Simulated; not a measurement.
# 1T-GeSe2 monolayer in a perpendicular field, part 2 of 2

Aim: how the 1T-GeSe2 monolayer screens a field along its normal, and what the field does to its bands. A positive field points along +c.

Plane-wave DFT, PBE-D3(BJ), built-in PAW.

So far. Step 2 (Relaxation): The lattice constant a goes from 3.289 to 3.587 Å.

## 3. Atoms held, field 0

A sawtooth potential applies the field, turning back in the middle of the vacuum. With the dipole correction the typed value is the field outside the slab. The induced dipole is small, so the SCF threshold is tight.

The cell differs from the one that the last finished run ended in (c 36.196 → 21.040 Å).

Contents of input.yaml:

```yaml
crystal:
  lattice:
    - [3.5873738036, 0.0, 0.0]
    - [-1.7936869018, 3.1067568468, 0.0]
    - [0.0, 0.0, 21.0400520404]
  atoms:
    - { symbol: Se, position: [0.6666666667, 0.3333333333, 0.427755596] }
    - { symbol: Ge, position: [0.0, 0.0, 0.5] }
    - { symbol: Se, position: [0.3333333333, 0.6666666667, 0.572244404] }
kpoints:
  mp_grid: { grid: [18, 18, 1] }
  band_path:
    path: [[0, 0, 0], [0.5, 0, 0], [0.33333333, 0.33333333, 0], [0, 0, 0]]
    npoints: 16
hamiltonian:
  xc: pbe
  dispersion: d3bj
scf:
  occupations: { method: fermi_dirac, width: 0.02585 }
  convergence: { dr2_threshold: 1.0e-10 }
efield:
  axis: 3
  dipole_correction: true
  ramp_position: 0.97
  ramp_width: 0.06
  amplitude: 0
output:
  dos: { projected: true, e_range: [-6, 5] }
  write_potential: true
  write_density: true
  volumetric_format: npy
  elf: true
```

Command:

```console
$ dft run input.yaml --threads 2 --pin off --max-ram 3072MiB --backend cpu --events-out ev --progress --plain --runs-dir out
```

Numbers of over 12 decimals in the logs are rounded to 6 here.

What it wrote:

```text
[...]
Crystal: 3 atoms, lattice volume = 234.493 Å³
Basis set: ecut = 420 eV, 4529 PW (Γ)
Bands: 28, of which v1, the nominal top of the filled ones, is band 23 counted from 1 (22 counted from 0)
Symmetry: 6 space group operations
k-points: 37 of 324 (time reversal used)
[...]
SCF iter   1: F=—  HF=-15234.272122 eV  |F-HF|=—  |Δ(HF+E_count)|=         —  Δρ=1.29e-3  dr2=1.20e-2  ethr=1.77e-3  p=0.000 e·Å  D=2.83e-14 V/Å  ΔV_dip=-0.00 eV  dr2_dipole=2.52e-11  V_vac-E_F(+/−)=5.50/5.50 eV  ⟨swp⟩=8.4  Hψ=5019  notcnv=0
efield: sawtooth ramp at fractional position 0.9700 (set: `efield.ramp_position`, or a place that a band, a saddle search or an elastic batch's reference lends), width 0.0600; the density the first Hamiltonian is built on has a dipole p = 0.000 e·Å; the dipole correction subtracts the counter field D = 2.83e-14 V/Å, which shifts the + side's vacuum level by -0.00 eV against the − side's; the planar-averaged density in the ramp window peaks in size at 2.0e-5 e/Å³
[...]
SCF iter   2: F=—  HF=-15234.274946 eV  |F-HF|=—  |Δ(HF+E_count)|=   2.82e-3  Δρ=1.14e-3  dr2=1.23e-2  ethr=2.61e-5  p=0.000 e·Å  D=7.08e-6 V/Å  ΔV_dip=-0.00 eV  dr2_dipole=2.52e-9  V_vac-E_F(+/−)=5.60/5.60 eV  ⟨swp⟩=4.0  Hψ=2744  notcnv=0  defer=28
[...]
SCF iter   9: F=-15234.272029 eV  HF=-15234.272029 eV  |F-HF|=8.00e-11  |Δ(HF+E_count)|=  9.82e-11  Δρ=4.89e-8  dr2=4.13e-12  ethr=1.00e-12  p=-0.000 e·Å  D=-3.70e-9 V/Å  ΔV_dip=0.00 eV  dr2_dipole=6.40e-15  V_vac-E_F(+/−)=5.53/5.53 eV  ⟨swp⟩=8.2  Hψ=3320  notcnv=0
SCF 1 converged in 9 iterations: F = -15234.272029 eV  dr2 = 4.13e-12
[...]
NSCF: frozen V_eff on 49 k-points
efield: sawtooth ramp at fractional position 0.9700 (kept from the solve that this one continues, or follows in the run), width 0.0600; the density the first Hamiltonian is built on has a dipole p = -0.000 e·Å; the dipole correction subtracts the counter field D = -3.70e-9 V/Å, which shifts the + side's vacuum level by +0.00 eV against the − side's; the planar-averaged density in the ramp window peaks in size at 2.0e-5 e/Å³
WARN: The output density's exchange-correlation potential varies sharply where the density is thin. Do not read a vacuum level from v_tot or v_xc, or from such a field of the output density. On a cell that repeats whose density bears no net charge and no dipole along the vacuum's axis use v_es (v_loc + v_h of the components); under efield.dipole_correction with no amplitude use v_es + v_field, which holds any externa [...]
SCF converged after 9 iterations
Free energy (F): -15234.272029 eV
[...]
Internal energy: -15234.269503 eV  (E = F + TS)
E sigma→0 (E₀):  -15234.270766 eV
Entropy (-TS):   -0.002526 eV (-0.842 meV/atom)
Fermi energy:    -1.458008 eV
Dipole field:    D = 0.000000 V/Å  (p = 0.000000 e·Å, saw-weighted, corrected)
Work function:   Φ+ = 5.5251 eV   Φ− = 5.5251 eV
Levels:          The Fermi level and band energies are counted from a zero that moves with the ramp; work functions are not
[...]
--- Band table (eV; the first three rows and the last of 37) ---
  k-point 0: bands = [... 19 lower, -2.0277, -2.0277, -1.5827, -1.5827, -0.2170, 1.7898, 2.6578, 2.6578, ... 1 higher]
  k-point 1: bands = [... 19 lower, -2.5009, -2.2000, -1.7951, -1.5086, 0.0787, 2.0452, 2.5775, 2.7388, ... 1 higher]
  k-point 2: bands = [... 19 lower, -3.0970, -2.5353, -2.3487, -1.4471, 0.4687, 2.1636, 2.9306, 2.9593, ... 1 higher]
  k-point 36: bands = [... 19 lower, -5.9285, -5.6110, -2.7577, -2.7577, -0.3624, 3.5634, 3.5634, 4.6307, ... 1 higher]
```

Elapsed: 13 s, on 2 threads of AMD EPYC 7R43, shared host; peak memory 0.66 GiB.

In the SCF lines HF is the Harris–Foulkes energy and dr2 the Hartree energy of the density residual, in eV; the loop may stop once dr2 is under the threshold and the program's other checks hold. Hψ counts applications of the Hamiltonian.

This step gave:

```yaml
energy_at_zero_smearing: -15234.2708 eV
work_function_upper_face: 5.525 eV
dipole_along_the_normal: 1.24e-7 e·Å
```

Running mean over a fixed 2.8 Å (it still follows the layers) of the planar mean; the ramp of the sawtooth is left out. Table of electron's electrostatic potential energy less the Fermi level by z:

z (Å), electron's electrostatic potential energy less the Fermi level (eV) and a bar from the least value:
```
      3.0       5.53 ##############################
      3.5       5.53 ##############################
      4.0       5.52 ##############################
      4.5       5.52 ##############################
      5.0       5.52 ##############################
      5.5       5.51 ##############################
      6.0       5.48 ##############################
      6.5       5.31 #############################
      7.0       4.60 ###########################
      7.5       3.19 #######################
      8.0       1.57 ###################
      8.5      -0.20 ##############
      9.0      -2.21 ########
      9.5      -4.17 ###
     10.0      -4.97 
     10.5      -5.15 
     11.0      -5.00 
     11.5      -4.27 ##
     12.0      -2.39 ########
     12.5      -0.35 ##############
     13.0       1.44 ###################
     13.5       3.07 #######################
     14.0       4.51 ###########################
     14.5       5.29 #############################
     15.0       5.47 ##############################
     15.5       5.51 ##############################
     16.0       5.52 ##############################
     16.5       5.52 ##############################
     17.0       5.52 ##############################
     17.5       5.53 ##############################
     18.0       5.53 ##############################
```

The density of states has structure finer than the step of the table below, so its rows give means over 0.2 eV, whole bins alone (the curve runs from -6 to 1.99 eV). Peaks (eV: height): -4.79: 2.56, -2.97: 4.88, -1.70: 4.39, -1.62: 4.17, -1.23: 9.54, -0.73: 3.97, 1.11: 3.43.

Table of density of states by energy, zero at the Fermi level; means over each step:

```
energy (eV)  density of states (states/eV a cell)
       -5.6                                     0
       -5.4                                 0.253
       -5.2                                  1.24
       -5.0                                  1.46
       -4.8                                  1.94
       -4.6                                  1.02
       -4.4                                  1.01
       -4.2                                  1.09
       -4.0                                  1.22
       -3.8                                  1.44
       -3.6                                  1.54
       -3.4                                  1.68
       -3.2                                  2.11
       -3.0                                  3.43
       -2.8                                  2.08
       -2.6                                  1.53
       -2.4                                  1.23
       -2.2                                  1.04
       -2.0                                 0.963
       -1.8                                  1.93
       -1.6                                  2.84
       -1.4                                  2.40
       -1.2                                  5.10
       -1.0                                  2.18
       -0.8                                  3.14
       -0.6                                  2.44
       -0.4                                  1.47
       -0.2                                  1.24
        0.0                                 0.918
        0.2                                 0.559
        0.4                                 0.580
        0.6                                 0.672
        0.8                                 0.784
        1.0                                  1.16
        1.2                                  1.83
        1.4                                  1.12
        1.6                                  1.04
        1.8                                  1.00
```

Projected DOS per atom over height of the atomic layer and energy from the Fermi level. Layers: Se Ge Se from below.

Ten even steps from '0' (0.00 states/eV) to '9' (1.72 states/eV), each cell a mean:
```
222
222
323
111
111
202
404
808
919
717
414
212
323
545
434
323
222
111
232
222
000
000
```
Columns: height of the atomic layer (Å) from 9 to 12.0; rows upwards: energy from the Fermi level (eV) from -5.96 to 1.96.

Electronic bands along the path, in eV, zero at the Fermi level:

```
  point  band 20  band 21  band 22  band 23  band 24  band 25  band 26  band 27
      Γ    -0.57    -0.57    -0.12    -0.12     1.24     3.25     4.12     4.12
halfway    -2.49    -1.96    -1.31    -0.17     1.25     4.04     5.12     5.27
      M    -2.94    -2.71    -1.24    -0.54    -0.07     3.96     4.95     5.26
halfway    -3.83    -3.21    -1.31    -1.17     0.92     4.80     5.06     5.42
      K    -4.47    -4.15    -1.30    -1.30     1.10     5.02     5.02     6.09
halfway    -3.56    -1.96    -1.34    -0.79     1.77     4.26     5.05     5.47
      Γ    -0.57    -0.57    -0.12    -0.12     1.24     3.25     4.12     4.12
```

Electrostatic potential energy in the ca plane at fractional y = 0.000, with atoms of Ge within 0.2 Å of it. With pseudopotentials it is smooth inside the atoms' cores, unlike the true potential.

Ten even steps from '0' (-29 eV) to '9' (4 eV), each cell a mean:
```
99999999999999999999973000168999999999999999
99999999999999999999886201478999999999999999
99999999999999999998888767788899999999999999
99999999999999999987778888877789999999999999
99999999999999999987678898876689999999999999
99999999999999999998778888887789999999999999
99999999999999999999887534688899999999999999
99999999999999999999974000268999999999999999
99999999999999999999972000058999999999999999
```
Columns run along c (16.0 Å, from fractional 0.08 to 0.84 of the cell; values clipped at the 3rd and 97th percentile), rows up along a (3.6 Å). Atoms in or near the plane, at fractional coordinates: Ge at (0.50, 0.00).

Valence density in the ca plane at fractional y = 0.000, with atoms of Ge within 0.2 Å of it. It is the smooth field of the valence electrons, not physical close to the nuclei.

Ten steps, logarithmic in the rise over the least value, from '0' (0 e/Å³) to '9' (39 e/Å³), each cell a mean:
```
00000000000000000000002587310000000000000000
00000000000000000000011232110000000000000000
00000000000000000000111111111000000000000000
00000000000000000001111000111110000000000000
00000000000000000001111000011110000000000000
00000000000000000001111000111100000000000000
00000000000000000000011111110000000000000000
00000000000000000000001354210000000000000000
00000000000000000000002698310000000000000000
```
Columns run along c (16.0 Å, from fractional 0.08 to 0.84 of the cell), rows up along a (3.6 Å). Atoms in or near the plane, at fractional coordinates: Ge at (0.50, 0.00).

ELF in the ca plane at fractional y = 0.000, with atoms of Ge within 0.2 Å of it. It is the smooth field of the valence electrons, not physical close to the nuclei.

Values, 5 rows by 16 columns, each cell a mean:
```
0.00 0.00 0.00 0.00 0.00 0.01 0.07 0.24 0.25 0.26 0.23 0.07 0.01 0.00 0.00 0.00
0.00 0.00 0.00 0.00 0.00 0.09 0.45 0.60 0.41 0.41 0.60 0.45 0.09 0.00 0.00 0.00
0.00 0.00 0.00 0.00 0.01 0.17 0.64 0.70 0.35 0.36 0.70 0.63 0.16 0.01 0.00 0.00
0.00 0.00 0.00 0.00 0.00 0.06 0.33 0.50 0.40 0.40 0.50 0.32 0.06 0.00 0.00 0.00
0.00 0.00 0.00 0.00 0.00 0.01 0.03 0.19 0.20 0.21 0.18 0.03 0.01 0.00 0.00 0.00
```
Columns run along c (16.0 Å, from fractional 0.08 to 0.84 of the cell), rows up along a (3.6 Å). Atoms in or near the plane, at fractional coordinates: Ge at (0.50, 0.00).

The work function of the upper face is 5.53 eV.

## 4. Single point, field 0.1 V/Å

input.yaml, as its differences from that of step 3:

```diff
@@ -25,5 +25,4 @@
   ramp_width: 0.06
-  amplitude: 0
+  amplitude: 0.1
 output:
-  dos: { projected: true, e_range: [-6, 5] }
   write_potential: true
@@ -31,2 +30 @@
   volumetric_format: npy
-  elf: true
```

What it wrote:

```text
[...]
Crystal: 3 atoms, lattice volume = 234.493 Å³
Basis set: ecut = 420 eV, 4529 PW (Γ)
Bands: 28, of which v1, the nominal top of the filled ones, is band 23 counted from 1 (22 counted from 0)
Symmetry: 6 space group operations
k-points: 37 of 324 (time reversal used)
[...]
k-point 0: bands = [... 19 lower, -2.0282, -2.0282, -1.5832, -1.5832, -0.2177, 1.7890, 2.6574, 2.6574, ... 1 higher]
  k-point 1: bands = [... 19 lower, -2.5014, -2.2005, -1.7955, -1.5090, 0.0780, 2.0444, 2.5757, 2.7383, ... 1 higher]
  k-point 2: bands = [... 19 lower, -3.0974, -2.5358, -2.3491, -1.4475, 0.4680, 2.1617, 2.9265, 2.9588, ... 1 higher]
  k-point 36: bands = [... 19 lower, -5.9282, -5.6115, -2.7631, -2.7533, -0.3629, 3.5592, 3.5662, 4.6299, ... 1 higher]
[key lines of the parts left out:]
SCF converged after 10 iterations
Free energy (F): -15234.273657 eV
Fermi energy:    -1.458475 eV
Dipole field:    D = 0.025130 V/Å  (p = 0.032565 e·Å, saw-weighted, corrected)
```

It took 14 s on 2 threads; peak memory 0.6 GiB.

The dipole is 0.0326 e·Å.

## 5. Atoms held, field -0.1 V/Å

input.yaml, as its differences from that of step 4:

```diff
@@ -25,3 +25,3 @@
   ramp_width: 0.06
-  amplitude: 0.1
+  amplitude: -0.1
 output:
```

What it wrote:

```text
[...]
Crystal: 3 atoms, lattice volume = 234.493 Å³
Basis set: ecut = 420 eV, 4529 PW (Γ)
Bands: 28, of which v1, the nominal top of the filled ones, is band 23 counted from 1 (22 counted from 0)
Symmetry: 6 space group operations
k-points: 37 of 324 (time reversal used)
[...]
k-point 0: bands = [... 19 lower, -2.0282, -2.0282, -1.5832, -1.5832, -0.2177, 1.7890, 2.6574, 2.6574, ... 1 higher]
  k-point 1: bands = [... 19 lower, -2.5014, -2.2005, -1.7955, -1.5090, 0.0780, 2.0444, 2.5757, 2.7383, ... 1 higher]
  k-point 2: bands = [... 19 lower, -3.0974, -2.5358, -2.3491, -1.4475, 0.4680, 2.1617, 2.9265, 2.9588, ... 1 higher]
  k-point 36: bands = [... 19 lower, -5.9282, -5.6115, -2.7631, -2.7533, -0.3629, 3.5592, 3.5662, 4.6299, ... 1 higher]
[key lines of the parts left out:]
SCF converged after 10 iterations
Free energy (F): -15234.273657 eV
Fermi energy:    -1.458475 eV
Dipole field:    D = -0.025130 V/Å  (p = -0.032565 e·Å, saw-weighted, corrected)
```

The job ended after 14 s (2 threads; peak memory 0.62 GiB; 28 s of CPU time).

The dipole is -0.0326 e·Å.

## 6. Response, atoms held

This step: plane-wave DFT, PBE-D3(BJ), built-in PAW; response to a field along the normal, atoms held.

The dipoles give the slope, and the difference of two potentials shows where the field is screened.

This step gave:

```
equivalent conductor thickness p/(ε₀AE) : 5.287 Å
distance between the outer atoms        : 3.040 Å
```

The dipole of the cell by applied field:

```
applied field (V/Å)  dipole of the cell (e·Å)
            -0.1000                   -0.0326
             0.0000                    1.2e-7
             0.1000                    0.0326
```

Local field over the applied field, running mean. From the potentials at -0.1 and 0.1 V/Å; running mean over 2.5 Å. Table of local field over applied field by z:

```
z (Å)  local field over applied field
  4.5                           0.999
  5.0                           0.996
  5.5                           0.987
  6.0                           0.963
  6.5                           0.905
  7.0                           0.792
  7.5                           0.630
  8.0                           0.450
  8.5                           0.272
  9.0                           0.136
  9.5                          0.0681
 10.0                          0.0404
 10.5                          0.0274
 11.0                          0.0387
 11.5                          0.0653
 12.0                           0.128
 12.5                           0.259
 13.0                           0.435
 13.5                           0.616
 14.0                           0.780
 14.5                           0.898
 15.0                           0.960
 15.5                           0.986
 16.0                           0.995
 16.5                           0.998
```

Electrons, planar mean, per unit field. Table of induced electron density by z:

z (Å), induced electron density (e/Å³ per V/Å) and a bar from the least value:
```
     4.09    0.00000 ###############
     4.53    0.00001 ###############
     4.97    0.00002 ###############
     5.41    0.00005 ###############
     5.84    0.00012 ################
     6.28    0.00031 ################
     6.72    0.00073 ##################
     7.16    0.00158 ######################
     7.60    0.00290 ###########################
     8.04    0.00356 ##############################
     8.47    0.00195 #######################
     8.91    0.00097 ###################
     9.35    0.00073 ##################
     9.79   -0.00068 ############
    10.23   -0.00090 ###########
    10.81    0.00090 ###################
    11.25    0.00068 ##################
    11.69   -0.00073 ############
    12.13   -0.00097 ###########
    12.57   -0.00195 #######
    13.00   -0.00356 
    13.44   -0.00290 ###
    13.88   -0.00158 ########
    14.32   -0.00073 ############
    14.76   -0.00031 ##############
    15.20   -0.00012 ##############
    15.63   -0.00005 ###############
    16.07   -0.00002 ###############
    16.51   -0.00001 ###############
    16.95    0.00000 ###############
```

By hand: between -0.1 and 0.1 V/Å the dipole changes by 0.06513 e·Å, a slope of 0.3257 e·Å²/V. A perfect conductor of thickness t has p = ε₀AEt, so t = 180.95 × 0.3257 / 11.145 = 5.29 Å (e/ε₀ = 180.95 V·Å, A in Å²).

The induced dipole is that of a conductor 5.29 Å thick.

## 7. Summary of results

- gap without field: none
- work function, upper face: 5.53 eV
- equivalent conductor thickness, atoms held: 5.29 Å

The induced dipole equals that of a perfect conductor 5.29 Å thick, while the outer atoms lie 3.04 Å apart. There is no gap over 0.03 eV, with or without the field. Spin-orbit coupling is left out.

[Logs are printed without paths, hosts, clocks, repeated set-up lines and the standing remarks that a program may print on its own settings, such as how far it seeks lower states.]

[Hosts, paths, dates, database ids (printed as entryN), source tags and the programs' standing remarks are cut or masked in the printed files.]

[Maps of the electrostatic potential energy from the program leave out the sawtooth potential of an applied field or a dipole correction, so their vacuum need not be flat; planar profiles and work functions include it.]

[The density of states shown here was stored with 400 of the rows of the run's finer table, so its peaks can read low, often by over a quarter, or be missed, and its means over a window can be off by a tenth or more.]
